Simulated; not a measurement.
# N2 on Al(111), fcc start, 2x2 cell: work function, bands and core levels

Wanted: core-level shifts and unfolded surface bands for N2 on Al(111), fcc start, 2x2 cell.

Main program and level: unnamed code; DFT, PBE, plane-wave PAW, default files, scalar-relativistic.

## 1. Set-up

The cell holds 4 atoms: 4 Al. Cell: a = 2.857 Å, b = 2.857 Å, c = 21.997 Å, α = 90.0°, β = 90.0°, γ = 60.0°. It derives from Al. Vacuum lies along c.

## 2. The clean face

The clean face is the reference for what the added atoms change.

File input.yaml:

```yaml
crystal:
  lattice:
    - [2.856711396, 0.0, 0.0]
    - [1.428355698, 2.4739846402, 0.0]
    - [0.0, 0.0, 21.9974852626]
  atoms:
    - { symbol: Al, position: [0.0, 0.0, 0.659051937] }
    - { symbol: Al, position: [0.666666667, 0.666666667, 0.553017312] }
    - { symbol: Al, position: [0.333333333, 0.333333333, 0.446982688] }
    - { symbol: Al, position: [0.0, 0.0, 0.340948063] }
kpoints:
  mp_grid: { grid: [18, 18, 1] }
scf:
  occupations: { method: fermi_dirac, width: 0.05 }
  n_extra_bands: 12
hamiltonian:
  xc: pbe
  pseudopotentials: { kind: paw }
output:
  forces: true
  write_potential: true
  volumetric_format: []
  dos:
    projected: true
    de: 0.05
    e_range: [-30, 12]
    method: { smearing: { sigma: 0.1, scheme: gaussian } }
efield:
  axis: 3
  dipole_correction: true
relax:
  f_tol: 0.03
  max_steps: 50
  constraints: [{ sites: [2, 3] }]
```

On the command line:

```console
> dft run input.yaml --threads 4 --pin off --max-ram 12288MiB --backend cpu --events-out ev --progress --plain --runs-dir out
```

Numbers of over 12 decimals in the logs are rounded to 6 here.

The program printed:

```text
scf.n_extra_bands = 12 over 6 filled bands (N_el = 12.0): the run solves 18 bands
Engine: dft, x86_64-unknown-linux-gnu
Pseudopotentials: kind: paw
Pseudopotential: Al, paw, valence charge 3, recommended cutoff 420 eV (normal), Al.paw
Functional definition: PBE
  parameter kappa = 0.804
  parameter beta = 0.066725
  exchange = pbe_x(kappa = kappa, mu = beta*pi^2/3)
  correlation = pbe_c(beta = beta)
Crystal: 4 atoms, lattice volume = 155.466 Å³
Basis set: ecut = 420 eV, 3061 PW (Γ), exchange–correlation on 40×40×300 points (8 copies of the dense FFT grid, shifted against one another)
Bands: 18, of which v1, the nominal top of the filled ones, is band 6 counted from 1 (5 counted from 0)
Symmetry: 6 space group operations
k-points: 37 of 324 (time reversal used)
Non-local potential: Al, projectors of the file, l = 0: 2, l = 1: 2, l = 2: 1
PAW form: soft (Blöchl's): semilocal exchange-correlation on the pseudo side does not see the compensation charge
PAW one-centre angular grid: Al, 110 points (default); XC on 64 Gauss nodes
Initial density: superposition of atomic densities (neutral atoms: chi_scale 0, normalization atom), corrected by the library's trained network
Initial wavefunctions: pseudopotential atomic-orbital guess
Functional: x = pbe(κ = 0.804, μ = 0.219515), c = pbe(β = 0.066725)
SCF iter   1: F=—  HF=-2149.258713 eV  |F-HF|=—  |Δ(HF+E_count)|=         —  Δρ=1.41e-3  dr2=3.94e-2  ethr=1.77e-3  p=0.000 e·Å  D=3.01e-14 V/Å  ΔV_dip=-0.00 eV  dr2_dipole=4.37e-8  V_vac-E_F(+/−)=3.98/3.98 eV  ⟨swp⟩=8.9  Hψ=5531  notcnv=0  defer=60
efield: sawtooth ramp at fractional position 0.9500 (placed from the atoms, in the widest stretch of the axis that holds none; the zero of the levels goes with the place), width 0.1000; the density the first Hamiltonian is built on has a dipole p = 0.000 e·Å; the dipole correction subtracts the counter field D = 3.01e-14 V/Å, which shifts the + side's vacuum level by -0.00 eV against the − side's; the planar-averaged density in the ramp window peaks in size at 1.0e-4 e/Å³
preconditioner: auto → LDOS  [metal: Δε(μ)=0.020 eV  Ē_g=9.222 eV  σ=0.050 eV  W_gap=0.10  n_scr=12 (ndim 8)  ℏωp=10.3 eV  f_vac=0.460  D(μ)=2.35/eV (n_scr^D=10)  β→1.0]
SCF iter   2: F=—  HF=-2149.256720 eV  |F-HF|=—  |Δ(HF+E_count)|=   1.99e-3  Δρ=5.84e-4  dr2=1.65e-3  ethr=3.28e-4  p=0.000 e·Å  D=3.67e-7 V/Å  ΔV_dip=-0.00 eV  dr2_dipole=3.10e-8  V_vac-E_F(+/−)=4.06/4.06 eV  ⟨swp⟩=2.3  Hψ=1138  notcnv=0  defer=152
SCF iter   3: F=—  HF=-2149.256719 eV  |F-HF|=—  |Δ(HF+E_count)|=   2.55e-7  Δρ=2.84e-4  dr2=7.99e-4  ethr=1.38e-5  p=-0.000 e·Å  D=-4.96e-7 V/Å  ΔV_dip=0.00 eV  dr2_dipole=4.72e-10  V_vac-E_F(+/−)=4.05/4.05 eV  ⟨swp⟩=2.7  Hψ=806  notcnv=0  defer=154
iter 4 did not close the SCF: its close was put off for the readings that it lacked (scf_convergence_deferred on its scf_iter line)
SCF iter   4: F=-2149.256638 eV  HF=-2149.256644 eV  |F-HF|=6.16e-6  |Δ(HF+E_count)|=   7.53e-5  Δρ=4.38e-5  dr2=1.20e-5  ethr=6.66e-6  p=0.000 e·Å  D=4.20e-8 V/Å  ΔV_dip=-0.00 eV  dr2_dipole=3.89e-11  V_vac-E_F(+/−)=4.05/4.05 eV  ⟨swp⟩=2.0  Hψ=650  notcnv=0  defer=154
iter 5 did not close the SCF: its close was put off for the readings that it lacked (scf_convergence_deferred on its scf_iter line)
SCF iter   5: F=-2149.256645 eV  HF=-2149.256645 eV  |F-HF|=1.73e-7  |Δ(HF+E_count)|=   9.80e-7  Δρ=9.72e-6  dr2=3.26e-7  ethr=1.00e-7  p=0.000 e·Å  D=7.37e-8 V/Å  ΔV_dip=-0.00 eV  dr2_dipole=1.51e-11  V_vac-E_F(+/−)=4.05/4.05 eV  ⟨swp⟩=2.3  Hψ=844  notcnv=0  defer=154
SCF iter   6: F=-2149.256645 eV  HF=-2149.256645 eV  |F-HF|=1.17e-8  |Δ(HF+E_count)|=   2.90e-7  Δρ=2.22e-6  dr2=4.27e-8  ethr=2.71e-9  p=0.000 e·Å  D=2.95e-8 V/Å  ΔV_dip=-0.00 eV  dr2_dipole=1.07e-13  V_vac-E_F(+/−)=4.05/4.05 eV  ⟨swp⟩=13.1  Hψ=4829  notcnv=0
SCF 1 converged in 6 iterations: F = -2149.256645 eV  dr2 = 4.27e-8
  greatest PAW one-centre occupation: 0.464 electrons in one spin orbital (limit 2), on the Al atom at site 3 (counted from 0), in its partial waves of l = 0
relax step   1: F+E_penalty+E_count = -2149.25664547 eV  Δ(F+E_penalty+E_count) = +0.000e0 eV  max|allowed force component| = 1.258e-1 eV/Å  Δτ_max = 0.0000 Å  (6 SCF iters, dr2 threshold 2.25e-5 eV, accepted)
Initial density: handed on by an earlier stage of this run
Initial wavefunctions: those handed on with the density
iter 1 solved again at ethr=1.70e-4 eV; its pass at ethr=3.10e-3 eV (dr2=2.04e-2 eV) is discarded
SCF iter   1: F=—  HF=-2149.260152 eV  |F-HF|=—  |Δ(HF+E_count)|=         —  Δρ=9.79e-4  dr2=2.04e-2  ethr=1.70e-4  p=0.000 e·Å  D=2.92e-8 V/Å  ΔV_dip=-0.00 eV  dr2_dipole=3.78e-3  V_vac-E_F(+/−)=4.04/4.04 eV  ⟨swp⟩=1.9  Hψ=2783  notcnv=0  defer=170
efield: sawtooth ramp at fractional position 0.9500 (handed on by an earlier solve), width 0.1000; the density the first Hamiltonian is built on has a dipole p = 0.000 e·Å; the dipole correction subtracts the counter field D = 2.92e-8 V/Å, which shifts the + side's vacuum level by -0.00 eV against the − side's; the planar-averaged density in the ramp window peaks in size at 3.2e-6 e/Å³
preconditioner: auto → LDOS  [metal: Δε(μ)=0.019 eV  Ē_g=9.219 eV  σ=0.050 eV  W_gap=0.10  n_scr=12 (ndim 8)  ℏωp=10.3 eV  f_vac=0.459  D(μ)=2.31/eV (n_scr^D=10)  β→1.0]
SCF iter   2: F=—  HF=-2149.258723 eV  |F-HF|=—  |Δ(HF+E_count)|=   1.43e-3  Δρ=5.60e-4  dr2=2.00e-3  ethr=1.70e-4  p=-0.000 e·Å  D=-6.16e-5 V/Å  ΔV_dip=0.00 eV  dr2_dipole=4.09e-4  V_vac-E_F(+/−)=4.03/4.03 eV  ⟨swp⟩=2.0  Hψ=657  notcnv=0  defer=170
SCF iter   3: F=—  HF=-2149.258476 eV  |F-HF|=—  |Δ(HF+E_count)|=   2.47e-4  Δρ=2.33e-4  dr2=6.11e-4  ethr=1.67e-5  p=0.000 e·Å  D=1.44e-4 V/Å  ΔV_dip=-0.00 eV  dr2_dipole=5.71e-5  V_vac-E_F(+/−)=4.03/4.03 eV  ⟨swp⟩=2.2  Hψ=835  notcnv=0  defer=170
SCF iter   4: F=—  HF=-2149.258431 eV  |F-HF|=—  |Δ(HF+E_count)|=   4.50e-5  Δρ=2.18e-5  dr2=2.16e-6  ethr=5.09e-6  p=0.000 e·Å  D=1.96e-4 V/Å  ΔV_dip=-0.00 eV  dr2_dipole=7.73e-7  V_vac-E_F(+/−)=4.02/4.03 eV  ⟨swp⟩=1.7  Hψ=652  notcnv=0  defer=170
SCF iter   5: F=-2149.258434 eV  HF=-2149.258434 eV  |F-HF|=2.43e-7  |Δ(HF+E_count)|=   3.20e-6  Δρ=8.48e-6  dr2=4.65e-7  ethr=8.25e-9  p=0.000 e·Å  D=2.20e-4 V/Å  ΔV_dip=-0.00 eV  dr2_dipole=3.28e-9  V_vac-E_F(+/−)=4.02/4.03 eV  ⟨swp⟩=16.1  Hψ=4941  notcnv=0
SCF 2 converged in 5 iterations: F = -2149.258434 eV  dr2 = 4.65e-7
  greatest PAW one-centre occupation: 0.464 electrons in one spin orbital (limit 2), on the Al atom at site 0 (counted from 0), in its partial waves of l = 0
relax step   2: F+E_penalty+E_count = -2149.25843415 eV  Δ(F+E_penalty+E_count) = -1.789e-3 eV  max|allowed force component| = 3.864e-2 eV/Å  Δτ_max = 0.0430 Å  (5 SCF iters, dr2 threshold 9.90e-7 eV, accepted)
SCF iter   1: F=—  HF=-2149.258631 eV  |F-HF|=—  |Δ(HF+E_count)|=         —  Δρ=1.96e-4  dr2=6.71e-4  ethr=3.98e-5  p=0.000 e·Å  D=2.20e-4 V/Å  ΔV_dip=-0.00 eV  dr2_dipole=1.14e-4  V_vac-E_F(+/−)=4.03/4.03 eV  ⟨swp⟩=2.6  Hψ=1719  notcnv=0  defer=166
efield: sawtooth ramp at fractional position 0.9500 (handed on by an earlier solve), width 0.1000; the density the first Hamiltonian is built on has a dipole p = 0.000 e·Å; the dipole correction subtracts the counter field D = 2.20e-4 V/Å, which shifts the + side's vacuum level by -0.00 eV against the − side's; the planar-averaged density in the ramp window peaks in size at 3.0e-6 e/Å³
preconditioner: auto → LDOS  [metal: Δε(μ)=0.036 eV  Ē_g=9.212 eV  σ=0.050 eV  W_gap=0.17  n_scr=12 (ndim 8)  ℏωp=10.3 eV  f_vac=0.460  D(μ)=2.30/eV (n_scr^D=10)  β→1.0]
SCF iter   2: F=—  HF=-2149.258556 eV  |F-HF|=—  |Δ(HF+E_count)|=   7.58e-5  Δρ=1.40e-4  dr2=1.00e-4  ethr=5.59e-6  p=0.000 e·Å  D=2.48e-4 V/Å  ΔV_dip=-0.01 eV  dr2_dipole=1.07e-5  V_vac-E_F(+/−)=4.02/4.03 eV  ⟨swp⟩=1.4  Hψ=1001  notcnv=0  defer=166
SCF iter   3: F=—  HF=-2149.258549 eV  |F-HF|=—  |Δ(HF+E_count)|=   6.92e-6  Δρ=2.71e-5  dr2=1.23e-5  ethr=8.37e-7  p=0.000 e·Å  D=1.56e-4 V/Å  ΔV_dip=-0.00 eV  dr2_dipole=3.28e-6  V_vac-E_F(+/−)=4.02/4.03 eV  ⟨swp⟩=2.5  Hψ=777  notcnv=0  defer=166
SCF iter   4: F=—  HF=-2149.258574 eV  |F-HF|=—  |Δ(HF+E_count)|=   2.51e-5  Δρ=8.01e-6  dr2=1.25e-6  ethr=1.03e-7  p=0.000 e·Å  D=1.22e-4 V/Å  ΔV_dip=-0.00 eV  dr2_dipole=2.58e-7  V_vac-E_F(+/−)=4.02/4.03 eV  ⟨swp⟩=1.5  Hψ=538  notcnv=0  defer=166
SCF iter   5: F=-2149.258574 eV  HF=-2149.258574 eV  |F-HF|=5.22e-9  |Δ(HF+E_count)|=   2.66e-8  Δρ=1.91e-6  dr2=2.39e-8  ethr=8.33e-10  p=0.000 e·Å  D=1.18e-4 V/Å  ΔV_dip=-0.00 eV  dr2_dipole=7.01e-9  V_vac-E_F(+/−)=4.02/4.03 eV  ⟨swp⟩=11.8  Hψ=4067  notcnv=0
SCF 3 converged in 5 iterations: F = -2149.258574 eV  dr2 = 2.39e-8
relax step   3: F+E_penalty+E_count = -2149.25857386 eV  Δ(F+E_penalty+E_count) = -1.397e-4 eV  max|allowed force component| = 3.446e-3 eV/Å  Δτ_max = 0.0055 Å  (5 SCF iters, accepted)
NSCF: frozen V_eff on 37 k-points
the band table was solved once a step of the walk had ended and its energy, with any forces and stress, was formed, with the checks that follow a solve (5969 applications of the Hamiltonian). They found nothing against the state; the energy, forces and stress were not computed again (output.eigenvalues in the input reference)
WARN: The input density's exchange-correlation potential varies sharply where the density is thin. Do not read a vacuum level from v_tot or v_xc, or from such a field of the output density. On a cell that repeats whose density bears no net charge and no dipole along the vacuum's axis use v_es (v_loc + v_h of the components); under efield.dipole_correction with no amplitude use v_es + v_field, which holds any external [...]
SCF converged after 5 iterations
Free energy (F): -2149.258574 eV
Harris-Foulkes:  -2149.258574 eV  (|F-HF|=5.22e-9)
Internal energy: -2149.240118 eV  (E = F + TS)
E sigma→0 (E₀):  -2149.249346 eV
Entropy (-TS):   -0.018456 eV (-4.614 meV/atom)
Fermi energy:    1.109540 eV
Dipole field:    D = -0.000010 V/Å  (p = -0.000008 e·Å, saw-weighted, corrected)
Work function:   Φ+ = 4.0248 eV   Φ− = 4.0246 eV
Levels:          The Fermi level and band energies are counted from a zero that moves with the ramp; work functions are not
--- Per-component energies (eV) ---
  E_band       = -36.810085
  E_kinetic    = 87.737833
  E_local      = -2239.659447  (includes V_loc(G=0)·N_el)
  E_nonlocal   = 41.740702
  E_hartree    = 1100.516787
  E_xc         = -156.907734
  E_vxc        = -113.085475  (∫ρ·V_xc dr)
  E_paw        = -1869.248704  (= ΣΔE_a)
  E_vpaw       = -14.574711  (= ΣTr[D̂ρ^β])
  E_aug_tail   = -0.000009  (compensation charges beyond the density's cutoff)
  E_efield     = 0.000000  (sawtooth field / dipole correction)
  E_vefield    = -0.000002  (∫n·V_field dr)
  E_ewald      = 886.580453
  E_smearing   = -0.018456  (= −TS)
  E_closure    = -0.000000  (closes the sum)
  Σ components = -2149.258574   (vs F -2149.258574, Δ=0.00e0)
--- Forces (eV/Å), atoms counted from 1 ---
  atom   1  Al    -0.00000000    -0.00000000     0.00344611
  atom   2  Al    -0.00000000     0.00000000    -0.00254946
  atom   3  Al     0.00000000     0.00000000     0.02729541
  atom   4  Al     0.00000000     0.00000000    -0.02816864
  max |Σ_I F_I| component: 2.34e-5 eV/Å
--- Band table (eV; the first three rows and the last of 37) ---
  k-point 0: bands = [... 2 lower, -7.0033, -4.7404, -2.2777, 0.6417, 3.2028, 4.6949, 5.0658, 6.6550, ... 8 higher]
  k-point 1: bands = [... 2 lower, -6.9298, -4.6670, -2.2078, 0.7114, 3.2724, 4.7676, 5.1396, 6.7259, ... 8 higher]
  k-point 2: bands = [... 2 lower, -6.7096, -4.4473, -1.9983, 0.9193, 3.4787, 4.9838, 5.3596, 6.9304, ... 8 higher]
  k-point 36: bands = [... 2 lower, -1.8675, -0.9567, -0.9490, -0.8224, 0.4838, 0.4847, 1.5028, 3.0262, ... 8 higher]
--- Relaxed structure (3 steps of the walk, 3 accepted, 0 SCFs on fresh bases) ---
  F+E_penalty+E_count = -2149.25857386 eV   max|allowed force component| = 3.446e-3 eV/Å
  atoms:
    - { symbol: Al, position: [-1.1031575870641757e-18, 0, 0.657762] }
    - { symbol: Al, position: [0.666667, 0.666667, 0.551293] }
    - { symbol: Al, position: [0.333333, 0.333333, 0.446983] }
    - { symbol: Al, position: [0.0, 0.0, 0.340948] }
```

It took 6.9 s on 4 threads of Intel Xeon Platinum 8124M at 3.00GHz (Skylake/Cascade Lake), shared host; peak memory 0.51 GiB; 25 s of CPU time.

Step by step:

```csv
step,energy less that of the first step (eV),largest force component (eV/Å)
1,0.0000,0.1258
2,-0.0018,0.0386
3,-0.0019,0.0034
```

Forces are held to the 6 operations that the run works with; a distortion that breaks them can't arise in this run.

The atoms that moved most (Å):

```csv
atom,dx,dy,dz,length
Al2,0.000,0.000,-0.038,0.038
Al1,0.000,0.000,-0.028,0.028
```

Final coordinates:

```cif
data_structure
_symmetry_space_group_name_H-M 'P 1'
_symmetry_Int_Tables_number 1
_cell_length_a 2.8567
_cell_length_b 2.8567
_cell_length_c 21.9975
_cell_angle_alpha 90.000
_cell_angle_beta 90.000
_cell_angle_gamma 60.000
_cell_volume 155.47
loop_
_atom_site_label
_atom_site_type_symbol
_atom_site_fract_x
_atom_site_fract_y
_atom_site_fract_z
_atom_site_occupancy
Al1 Al 0.00000 0.00000 0.65776 1
Al2 Al 0.66667 0.66667 0.55129 1
Al3 Al 0.33333 0.33333 0.44698 1
Al4 Al 0.00000 0.00000 0.34095 1
```

Numbers from this step:

```
free energy                                    : -2149.2586 eV
energy at zero smearing                        : -2149.2493 eV
smearing term TS                               : 0.01846 eV
Fermi energy                                   : 1.110 eV
symmetry operations                            : 6
zero of energy                                 : Fermi level
share of occupied states in no projected shell : 0.0161 of the occupied states in the window
DOS at the Fermi level                         : 2.296 states/eV/cell
work function, upper face                      : 4.024 eV
work function, lower face                      : 4.026 eV
```

The DOS has structure finer than the step of the table below, so its rows give means over 1 eV, whole bins alone (the curve runs from -12.5 to 7.28 eV). Peaks (eV: height): total 2.6: 3.30, 3.0: 3.26, 4.3: 3.81, 5.2: 3.46, 5.7: 3.72, 6.0: 3.90, 6.8: 4.19; Al 3p -2.8: 1.87, -1.6: 1.78, 0.9: 2.19, 2.6: 2.22, 3.0: 2.27, 3.6: 1.97, 4.3: 2.15; Al 3s -5.3: 0.670, 0.0: 0.802, 0.9: 0.725, 1.5: 0.895, 2.3: 0.750, 2.6: 0.697, 3.7: 0.744.

DOS against E, zero at the Fermi level; means over each step; values in states/eV/cell:

```csv
E (eV),total,Al 3p,Al 3s
-12,0,0,0
-11,0.0944,0.0250,0.0693
-10,0.359,0.175,0.184
-9,0.629,0.374,0.253
-8,0.803,0.501,0.300
-7,0.914,0.594,0.316
-6,0.971,0.611,0.353
-5,1.28,0.801,0.465
-4,1.35,0.896,0.440
-3,1.56,1.15,0.385
-2,1.58,1.19,0.358
-1,1.48,0.943,0.485
0,1.89,1.25,0.554
1,1.95,1.30,0.518
2,1.90,1.21,0.503
3,2.23,1.45,0.482
4,2.82,1.56,0.463
5,2.78,1.46,0.405
6,3.40,1.51,0.318
```

The planar mean, electrostatic potential oscillates, so the rows of the table below give means over windows of 1 Å about each position, cut where the curve ends. Its maxima inside the range that stand out by 2 % of the span (Å: eV): 8.7: -0.522, 11.0: -0.695, 13.3: -0.506. Its minima: 7.5: -7.29, 9.8: -7.43, 12.2: -7.42, 14.5: -7.28.

From the Fermi level. The planar mean, electrostatic potential by z; means over each step:

```csv
z (Å),"planar mean, electrostatic potential (eV)"
0,4.03
1,4.03
2,4.03
3,4.03
4,4.01
5,3.89
6,2.42
7,-5.03
8,-5.25
9,-3.11
10,-6.82
11,-2.28
12,-6.91
13,-2.86
14,-5.44
15,-4.81
16,2.53
17,3.89
18,4.01
19,4.02
20,4.02
21,4.02
```

The spectra weight each projected shell by its atomic cross section (Dirac–Hartree–Slater) and angular factor, for unpolarised light with the analyser at 90° from the beam. Broadening, on top of any smearing of the DOS itself: a Gaussian of 0.35 eV and a Lorentzian of 0.2 eV plus 0.03 times the binding energy (full widths), Fermi edge at 20 K. Each atom is damped by exp[−depth/(λ cos θ)], θ = 30° from the normal, λ from the universal curve. Curves are cut 10 eV under the photon energy, above any shell that the free atom's threshold puts out of reach, or at the lower edge of the window: 11.2 eV at 21.2 eV, 12.6 eV at 100 eV, 12.6 eV at 1486.7 eV, 12.6 eV at 5414.7 eV and 12.6 eV at 8047.8 eV. Dipole terms alone, which is rough above 3 keV; no background, satellites or final-state effects.

Share of each shell in the spectrum's area (%), by photon energy:

```csv
shell,21.2 eV,100 eV,1486.7 eV,5414.7 eV,8047.8 eV
Al 3s,63.5,41.5,84.0,95.1,96.7
Al 3p,36.5,58.5,16.0,4.9,3.3
```

At the Fermi level the DOS is 2.30 states/eV a cell, and on the broadened curves Al 3p holds 60 % of the total there.

(Continued in part 2 of 5.)

[Logs are printed without paths, hosts, clocks, repeated set-up lines and the standing remarks that a program may print on its own settings, such as how far it seeks lower states.]

[Hosts, paths, dates, database ids (printed as entryN), source tags and the programs' standing remarks are cut or masked in the printed files.]

[Maps of the electrostatic potential energy from the program leave out the sawtooth potential of an applied field or a dipole correction, so their vacuum need not be flat; work functions include it.]
